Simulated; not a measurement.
# TaV2 in the C11b ordering: lattice stability ahead of a resistivity run, part 3 of 4

The plan: relax TaV2 in the C11b ordering, check its phonons, and, if the lattice is stable, compute its Eliashberg function and ρ(T).

DFT PBEsol, scalar-relativistic, plane waves, PAW.

So far. Step 3 (Relaxing cell and atoms): The largest force is now 5.0e-4 eV/Å and the largest stress component 0.028 GPa. Step 4 (Tight relaxation): The largest force is now 3.6e-5 eV/Å and the largest stress component 4.8e-4 GPa, small enough for phonons. The relaxed cell has a = 3.056, c = 9.347 Å (conventional setting).

The structure was built from a prototype and need not be the compound's stable phase.

## (5) Lattice stability: q 2×2×2, k 6×6×6

Couplings are defined for a stable lattice alone, so phonons come first.

The input, input.yaml:

```yaml
crystal:
  lattice:
    - [3.0562914912, 0.0, -1.6312e-06]
    - [0.0, 3.0562914912, -1.6312e-06]
    - [1.5281482401, 1.5281482401, 4.6736721166]
  atoms:
    - { symbol: Ta, position: [0.0, 0.0, 0.0] }
    - { symbol: V, position: [0.6779450628, 0.6779450628, 0.6441098744] }
    - { symbol: V, position: [0.3220549372, 0.3220549372, 0.3558901256] }
kpoints:
  mp_grid: { grid: [6, 6, 6] }
hamiltonian:
  xc: pbesol
scf:
  occupations: { method: methfessel_paxton, width: 0.2 }
output:
  eigenvalues: true
phonons:
  method: dfpt
  qmesh: [2, 2, 2]
  temperatures: { t_max: 1000, t_step: 50 }
  qpath:
    path:
      - [[0.0, 0.0, 0.0], [0.5, 0.5, 0.5], [0.5, 0.5, 0.75], [0.5, 0.0, 0.5], [0.0, 0.0, 0.0], [0.0, 0.0, 0.5], [0.44654568, 0.0, 0.72327284]]
      - [[0.55345432, 0.0, 0.27672716], [0.0, 0.0, 0.0]]
      - [[0.5, 0.5, 0.5], [0.55345432, 0.44654568, 0.5]]
      - [[0.44654568, 0.44654568, 0.94654568], [0.0, 0.0, 0.5]]
    npoints: 10
```

Run with:

```console
$ dft run input.yaml --threads 4 --pin off --max-ram 8192MiB --backend cpu --events-out ev --progress --plain --runs-dir out
```

Numbers of over 12 decimals in the logs are rounded to 6 here.

The program printed:

```text
[...]
Crystal: 3 atoms, lattice volume = 43.656 Å³
Basis set: ecut = 420 eV, 875 PW (Γ), exchange–correlation on 72×72×72 points (8 copies of the dense FFT grid, shifted against one another)
Bands: 24, of which v1, the nominal top of the filled ones, is band 20 counted from 1 (19 counted from 0)
Symmetry: 16 space group operations
k-points: 30 of 216
[...]
SCF iter   1: F=—  HF=-15577.009265 eV  |F-HF|=—  |Δ(HF+E_count)|=         —  Δρ=6.78e-3  dr2=6.76e-2  ethr=1.77e-3  ⟨swp⟩=4.3  Hψ=2677  notcnv=0
[...]
SCF iter  10: F=-15576.999342 eV  HF=-15576.999342 eV  |F-HF|=1.82e-12  |Δ(HF+E_count)|=  1.82e-12  S|Δr|=    0.00e0  Δρ=2.71e-8  dr2=3.42e-13  ethr=1.00e-12  ⟨swp⟩=4.7  Hψ=2529  notcnv=0
SCF 1 converged in 10 iterations: F = -15576.999342 eV  dr2 = 3.42e-13
[...]
phonons: the bands overlap, so this run is a metal and interpolates without the dipole-dipole term. If the crystal is really an insulator or semiconductor, its LO-TO splitting is missing
NSCF: frozen V_eff on 30 k-points
[...]
DFPT response loops at q = (0, 0, 0) (fractional): preconditioner auto → Kerker (q_TF=auto, 2.677 Å⁻¹) (partly filled bands, converged f_vac=0.000); β = 1.00, the filter's whole step (`scf.mixing.beta` (0.50) is not read by the response loops under this deck's `scf.mixing.preconditioner`; to damp them name `kerker` or `kerker_dos`, under which they read `scf.mixing.beta`, and type it under 1.00, their step now; both keys bind the ground state too); Broyden in place of MSR1
[...]
SCF converged after 10 iterations
Stability not checked: this state was not tested for a lower state beside it, because cold or Methfessel-Paxton smearing, or corrected tetrahedra, fill the levels in a way that the test cannot read (fill_not_monotonic; see scf.lower_state_search)
Free energy (F): -15576.999342 eV
[...]
Internal energy: -15577.000823 eV  (E = F + TS)
E sigma→0 (E₀):  -15576.999712 eV
Entropy (-TS):   0.001481 eV (0.494 meV/atom)
Fermi energy:    17.867475 eV
[...]
--- Band table (eV; the first three rows and the last of 30) ---
  k-point 0: bands = [... 16 lower, 15.8402, 18.3154, 18.3431, 18.3431, 19.5675, 19.5675, 20.5725, 20.6285]
  k-point 1: bands = [... 16 lower, 16.5134, 18.3272, 18.3272, 18.3839, 19.1179, 19.1179, 20.3271, 20.6080]
  k-point 2: bands = [... 16 lower, 17.5157, 18.3041, 18.3041, 18.5494, 18.6390, 18.6390, 19.6627, 20.2894]
  k-point 29: bands = [... 16 lower, 16.6586, 17.0109, 17.1428, 18.3164, 19.2016, 20.2454, 20.5536, 20.5833]
--- Phonons (Γ-DFPT): 4 representative perturbations + reference (Σ response iterations 12) ---
  ASR residual: 2.017e-5 → 0.000e0 eV/Å²; symmetrization residual: 5.190e-6 eV/Å²
  ASR residual per site (eV/Å²): 6.33e-6 2.02e-5 2.02e-5
  Γ frequencies (cm⁻¹): 0.00 0.00 0.00 171.72 171.72 205.38 235.43 235.43 272.38
--- Phonons (arbitrary-q DFPT): 4 irreducible q on the 2×2×2 mesh ---
  q = [0.0000, 0.0000, 0.0000] (star 1, of the zone-centre solve; hermiticity 8.88e-7, symmetrization 4.80e-7): -0.00 -0.00 0.00 171.72 171.72 205.38 235.43 235.43 272.38
  q = [0.0000, 0.0000, -0.5000] (star 1, 4 solved perturbations in 272 linear systems a pass and spin channel, the states on 112 of 216 k-point pairs; hermiticity 1.57e-5, symmetrization 5.29e-6): 43.85 43.85 82.08 82.08 141.19 187.17 246.06 246.06 269.49
[...]
sum rule: each row above includes the acoustic sum rule's correction from the zone centre's row sums; it moved no ω² by more than (0.33 cm⁻¹)²
  mesh force constants: q→R imaginary residual 1.33e-17; ASR residual 2.017e-5 → 0.000e0 eV/Å²; symmetrization residual 1.421e-14 eV/Å²
  interpolated dispersion: 94 rows × 9 modes
  density of states and harmonic sums: on the 22×22×14 q-mesh, interpolated from the force constants of a 2×2×2 supercell (no non-analytic term)
  largest difference from the sums on the solved wave vectors: F 7.11e-2 eV, S 1.03e-4 and C_V 3.18e-5 eV/K
  zero-point energy: 0.094403 eV/cell   skipped modes (ω ≤ 0): 17, of them read as no rigid motion or as one in doubt: 14 (5.903e-3 modes/cell left out, lowest -17.07 cm⁻¹)   left out of the sums: 7.05e-4 of the cell's modes: C_V's classical limit lies that fraction below 3 k_B per atom; for a crystal, a wire or a layer, F and S can be off by more, and a phonons.interpolated_qmesh denser along its periods is the remedy for the sampling
```

Run time: 35 s. Hardware: 4 threads of Intel Xeon Platinum 8375C at 2.90GHz (Ice Lake), shared host; peak memory 0.79 GiB; 2.1 min of CPU time.

Reading the cycles: dr2 is the Hartree energy of the density residual (eV), the measure of convergence; HF is the Harris–Foulkes estimate of the energy, which meets the free energy F at convergence.

Numbers from this step:

```
zero point energy                                                              : 0.09440 eV/cell
share of imaginary modes in the plain interpolation between solved wavevectors : 9.00e-4
highest frequency, solved or plainly interpolated                              : 272.4 cm⁻¹
Debye temperature (second moment)                                              : 331 K
```

Solved on the 2×2×2 mesh alone; all other wavevectors are interpolated. Phonon branches along the path, in cm⁻¹:

| point | branch 1 | branch 2 | branch 3 | branch 4 | branch 5 | branch 6 | branch 7 | branch 8 | branch 9 |
| --- | --- | --- | --- | --- | --- | --- | --- | --- | --- |
| Γ | 0 | 0 | 0 | 172 | 172 | 205 | 235 | 235 | 272 |
| halfway | 89 | 100 | 110 | 181 | 186 | 192 | 217 | 234 | 235 |
| X | 109 | 111 | 119 | 182 | 198 | 209 | 209 | 210 | 244 |
| halfway | 111 | 111 | 118 | 182 | 199 | 207 | 210 | 211 | 243 |
| P | 110 | 114 | 114 | 183 | 202 | 202 | 211 | 211 | 243 |
| halfway | 108 | 111 | 127 | 179 | 192 | 206 | 212 | 216 | 220 |
| N | 100 | 104 | 134 | 168 | 180 | 182 | 217 | 224 | 229 |
| halfway | 50 | 60 | 112 | 174 | 177 | 186 | 235 | 237 | 241 |
| Γ | 0 | 0 | 0 | 172 | 172 | 205 | 235 | 235 | 272 |
| halfway | -17 | -17 | 91 | 136 | 136 | 201 | 242 | 242 | 271 |
| M | 44 | 44 | 82 | 82 | 141 | 187 | 246 | 246 | 270 |
| halfway | 80 | 88 | 117 | 142 | 149 | 172 | 226 | 242 | 248 |
| S | 103 | 112 | 128 | 172 | 180 | 189 | 205 | 212 | 238 |
| jump to S0 | 103 | 112 | 128 | 172 | 180 | 189 | 205 | 212 | 238 |
| halfway | 51 | 52 | 122 | 176 | 181 | 190 | 231 | 236 | 240 |
| Γ | 0 | 0 | 0 | 172 | 172 | 205 | 235 | 235 | 272 |
| jump to X | 109 | 111 | 119 | 182 | 198 | 209 | 209 | 210 | 244 |
| halfway | 110 | 111 | 119 | 181 | 198 | 209 | 210 | 210 | 243 |
| R | 110 | 112 | 119 | 180 | 199 | 208 | 209 | 210 | 241 |
| jump to G | 110 | 112 | 119 | 180 | 199 | 208 | 209 | 210 | 241 |
| halfway | 99 | 100 | 121 | 164 | 167 | 169 | 229 | 230 | 233 |
| M | 44 | 44 | 82 | 82 | 141 | 187 | 246 | 246 | 270 |

The phonon branches as a text plot (rows in cm⁻¹; labels by their first letter):

```
    266 |***                      ********           **        **
    254 |                        *        ***       *         *
    242 |  ***    *****       *****  ******* **  ***** **    ****
    230 |**  *** *     *  *******  **      **  ****  **  *****
    218 |     * **    ******** *            *  ****     ****
    206 |**    **********     *   *****      **      *****
    194 |  ** *******  ***    *  *     *     **  ****  * **
    182 |   *********************       **** ********  *   *  ***
    170 |****              **********       *********** ******
    158 |                            *      *               **
    146 |                               ****                 ****
    134 |                ******       *        ****
    122 |      ****** ***      *       *   ****        ********
    110 |     ***************   *      *  ** ***       *****  **
     98 |    ***           ***            * *****  *        *  *
     86 |    **               *       * **  *   **  *        *  *
     74 |   **                ** *         *     *            *
     62 |                      **    *    *       *  *         *
     49 |  **                   * *     **                      *
     37 |                        *                 *
     25 | **                     ***                * *
     13 | *                       ***  *             **
      1 |*
    -11 |                           ***
         Γ         X P      N       Γ   M     S|S    Γ|R|G      M
```

Lowest modes at the softest wavevector of the mesh. Modes at q = (0.000, 0.000, 0.500), with each element's share of the kinetic energy:

| mode | frequency (cm⁻¹) | Ta % | V % |
| --- | --- | --- | --- |
| 1 | 43.8 | 86 | 14 |
| 2 | 43.8 | 86 | 14 |
| 3 | 82.1 | 0 | 100 |
| 4 | 82.1 | 0 | 100 |
| 5 | 141.2 | 98 | 2 |
| 6 | 187.2 | 0 | 100 |

Displacements in mode 2 (43.8 cm⁻¹), the largest set to 1, in the home cell:
```
Ta1  0.60  1.00  0.00
V2  -0.32 -0.53  0.00
V3   0.32  0.53  0.00
```

Displacements in mode 4 (82.1 cm⁻¹), the largest set to 1, in the home cell (x, y, z of the real part, then of the imaginary part):
```
Ta1  0.00  0.00  0.00  0.00  0.00  0.00
V2  -0.05  1.00  0.00  0.06  0.00  0.00
V3  -0.05  1.00  0.00  0.06  0.00  0.00
```

Phonopy on the run's constants, 19x19x13 mesh, Gaussian sigma 2.3 cm⁻¹. Table of modes by wavenumber; read off at these points; values in 1/cm⁻¹/cell:

| wavenumber (cm⁻¹) | Ta | V |
| --- | --- | --- |
| -20.0 | 5.3e-5 | 3.2e-5 |
| -10.0 | 4.3e-4 | 2.4e-4 |
| 0.0 | 8.9e-5 | 5.5e-5 |
| 10.0 | 2.3e-4 | 1.3e-4 |
| 20.0 | 0.00172 | 9.4e-4 |
| 30.0 | 0.00268 | 0.00139 |
| 40.0 | 0.00348 | 0.00163 |
| 50.0 | 0.00611 | 0.00263 |
| 60.0 | 0.00691 | 0.00262 |
| 70.0 | 0.00930 | 0.00307 |
| 80.0 | 0.0144 | 0.00420 |
| 90.0 | 0.0188 | 0.00433 |
| 100.0 | 0.0442 | 0.00664 |
| 110.0 | 0.0898 | 0.00675 |
| 120.0 | 0.0482 | 0.00553 |
| 130.0 | 0.0242 | 0.00508 |
| 140.0 | 0.00534 | 0.00491 |
| 150.0 | 0.00146 | 0.00643 |
| 160.0 | 0.00170 | 0.0110 |
| 170.0 | 0.00828 | 0.0498 |
| 176.7 | 0.011 | 0.0707 |
| 180.0 | 0.0107 | 0.0843 |
| 190.0 | 0.00545 | 0.0594 |
| 200.0 | 0.00230 | 0.0453 |
| 210.0 | 9.9e-4 | 0.0736 |
| 220.0 | 8.3e-4 | 0.0661 |
| 230.0 | 0.00160 | 0.0748 |
| 236.6 | 0.0028 | 0.0826 |
| 240.0 | 0.00316 | 0.0661 |
| 250.0 | 6.2e-4 | 0.00979 |
| 260.0 | 4.3e-5 | 0.00506 |
| 270.0 | 2.3e-5 | 0.00335 |
| 280.0 | 0 | 3.0e-6 |

No LO-TO term; unit eigenvectors of the mass-weighted matrix. The modes at Γ (shares of kinetic energy by element, %):

| mode | frequency (cm⁻¹) | symmetry | Ta % | V % |
| --- | --- | --- | --- | --- |
| 1 | 0.0 | unnamed | 64 | 36 |
| 2 | 0.0 | unnamed | 64 | 36 |
| 3 | 0.0 | unnamed | 64 | 36 |
| 4 | 171.7 | Eu | 36 | 64 |
| 5 | 171.7 | Eu | 36 | 64 |
| 6 | 205.4 | A2u | 36 | 64 |
| 7 | 235.4 | Eg | 0 | 100 |
| 8 | 235.4 | Eg | 0 | 100 |
| 9 | 272.4 | A1g | 0 | 100 |

Displacements in mode 4 (171.7 cm⁻¹), the largest set to 1:
```
Ta1 -0.07  0.56  0.00
V2   0.13 -1.00  0.00
V3   0.13 -1.00  0.00
```

Displacements in mode 9 (272.4 cm⁻¹), the largest set to 1:
```
Ta1  0.00  0.00  0.00
V2   0.00  0.00  1.00
V3   0.00  0.00 -1.00
```

Among the solved wavevectors the lowest mode, translations apart, is 43.8 cm⁻¹, so these are real on this k mesh.

## (6) Coupling and resistivity: q 2×2×2, k 6×6×6, scattering 8×8×8

A first run on coarse meshes.

Changes to input.yaml since step 5:

```diff
@@ -28 +28,5 @@
     npoints: 10
+  electrical_resistivity:
+    mesh: [8, 8, 8]
+    temperatures: [20.0, 50.0, 77.0, 100.0, 150.0, 200.0, 300.0, 400.0, 600.0, 800.0]
+  electron_occupations: "off"
```

The program printed:

```text
[the first part of the log is left out]
  E_hartree    = 1028.712011
  E_xc         = -476.806444
  E_vxc        = -534.681628  (∫ρ·V_xc dr)
  E_paw        = -10445.959594  (= ΣΔE_a)
  E_vpaw       = -510.823220  (= ΣTr[D̂ρ^β])
  E_aug_tail   = 0.000640  (compensation charges beyond the density's cutoff)
  E_ewald      = -4306.578938
  E_core_change = 0.513005  (= ΣΔE_core)
  E_smearing   = 0.001481  (= −TS)
  E_closure    = -0.000000  (closes the sum)
  Σ components = -15576.999342   (vs F -15576.999342, Δ=0.00e0)
--- Band table (eV; the first three rows and the last of 30) ---
  k-point 0: bands = ["-49.1066", "-45.4270", "-45.2173", "-19.4845", "-19.4350", "-19.4350", "-19.2157", "-19.0375", "-19.0375", "-15.6280", "-15.4628", "-15.4628", "10.5568", "14.6923", "15.5011", "15.7532", "15.8402", "18.3154", "18.3431", "18.3431", "19.5675", "19.5675", "20.5725", "20.6285"]
  k-point 1: bands = ["-49.1065", "-45.4274", "-45.2173", "-19.4788", "-19.4384", "-19.4384", "-19.2139", "-19.0340", "-19.0340", "-15.6386", "-15.4626", "-15.4626", "10.8037", "14.4675", "14.9506", "15.5139", "16.5134", "18.3272", "18.3272", "18.3839", "19.1179", "19.1179", "20.3271", "20.6080"]
  k-point 2: bands = ["-49.1062", "-45.4281", "-45.2171", "-19.4671", "-19.4450", "-19.4450", "-19.2103", "-19.0271", "-19.0271", "-15.6600", "-15.4622", "-15.4622", "11.4720", "13.9224", "14.5411", "14.7885", "17.5157", "18.3041", "18.3041", "18.5494", "18.6390", "18.6390", "19.6627", "20.2894"]
  k-point 29: bands = ["-49.0594", "-45.2993", "-45.2969", "-19.6698", "-19.6560", "-19.3240", "-19.2902", "-19.0894", "-19.0736", "-15.8430", "-15.8419", "-15.5849", "14.1949", "14.9927", "15.7959", "16.0888", "16.6586", "17.0109", "17.1428", "18.3164", "19.2016", "20.2454", "20.5536", "20.5833"]
--- Phonons (Γ-DFPT): 4 representative perturbations + reference (Σ response iterations 18) ---
  ASR residual: 1.742e-6 → 0.000e0 eV/Å²; symmetrization residual: 2.768e-7 eV/Å²
  ASR residual per site (eV/Å²): 1.06e-6 1.74e-6 1.74e-6
  Γ frequencies (cm⁻¹): 0.00 0.00 0.00 171.72 171.72 205.38 235.43 235.43 272.38
--- Phonons (arbitrary-q DFPT): 4 irreducible q on the 2×2×2 mesh ---
  q = [0.0000, 0.0000, 0.0000] (star 1, of the zone-centre solve; hermiticity 5.47e-8, symmetrization 9.44e-9): 0.00 0.00 0.00 171.72 171.72 205.38 235.43 235.43 272.38
  q = [0.0000, 0.0000, -0.5000] (star 1, 4 solved perturbations in 272 linear systems a pass and spin channel, the states on 112 of 216 k-point pairs; hermiticity 1.63e-5, symmetrization 5.44e-6): 43.85 43.85 82.08 82.08 141.19 187.17 246.06 246.06 269.49
  q = [0.0000, -0.5000, 0.0000] (star 4, 6 solved perturbations in 584 linear systems a pass and spin channel, the states on 112 of 216 k-point pairs; hermiticity 2.08e-8, symmetrization 2.84e-9): 100.49 103.91 134.47 167.99 180.36 181.60 216.59 224.53 229.31
  q = [-0.5000, -0.5000, 0.0000] (star 2, 4 solved perturbations in 360 linear systems a pass and spin channel, the states on 112 of 216 k-point pairs; hermiticity 8.99e-9, symmetrization 3.26e-9): 109.35 111.26 118.99 181.47 197.60 209.20 209.42 210.09 243.52
  sum rule: each row above includes the acoustic sum rule's correction from the zone centre's row sums; it moved no ω² by more than (0.10 cm⁻¹)²
  mesh force constants: q→R imaginary residual 1.33e-17; ASR residual 1.742e-6 → 0.000e0 eV/Å²; symmetrization residual 1.421e-14 eV/Å²
  interpolated dispersion: 94 rows × 9 modes
  density of states and harmonic sums: on the 22×22×14 q-mesh, interpolated from the force constants of a 2×2×2 supercell (no non-analytic term)
  largest difference from the sums on the solved wave vectors: F 7.11e-2 eV, S 1.03e-4 and C_V 3.18e-5 eV/K
  zero-point energy: 0.094402 eV/cell   skipped modes (ω ≤ 0): 17, of them read as no rigid motion or as one in doubt: 14 (5.903e-3 modes/cell left out, lowest -17.07 cm⁻¹)   left out of the sums: 7.05e-4 of the cell's modes: C_V's classical limit lies that fraction below 3 k_B per atom; for a crystal, a wire or a layer, F and S can be off by more, and a phonons.interpolated_qmesh denser along its periods is the remedy for the sampling
Error: electrical resistivity: the mode of lowest frequency at the wavevector [0.0000, 0.0000, 0.2500] is imaginary, -16.59 cm⁻¹ (written negative): every mode at the wavevectors of the force constants' own supercell is real, and this one is interpolated between them; take force constants of more repeats (phonons.supercell, under dfpt phonons.qmesh), or, with a block electrical_resistivity or superconductivity, name a file of force constants under which the crystal is stable (phonons.electron_phonon_force_constants)
The harmonic force constants that this run solved are whole in <dir>
```

Run time: 45 s. Hardware: 4 threads; peak memory 0.81 GiB.

The run ended with an error.

The program's message: “electrical resistivity: the mode of lowest frequency at the wavevector [0.0000, 0.0000, 0.2500] is imaginary, -16.59 cm⁻¹ (written negative): every mode at the wavevectors of the force constants' own …”

The run stops because a mode is imaginary on the scattering mesh, where no scattering rate is defined; denser k meshes, other smearings and, between solved wavevectors, finer q meshes show whether the instability is real.

(Part 3 of 4 ends here.)

[Logs are printed without paths, hosts, clocks, repeated set-up lines and the standing remarks that a program may print on its own settings, such as how far it seeks lower states.]

[Hosts, paths, dates, database ids (printed as entryN), source tags and the programs' standing remarks are cut or masked in the printed files.]
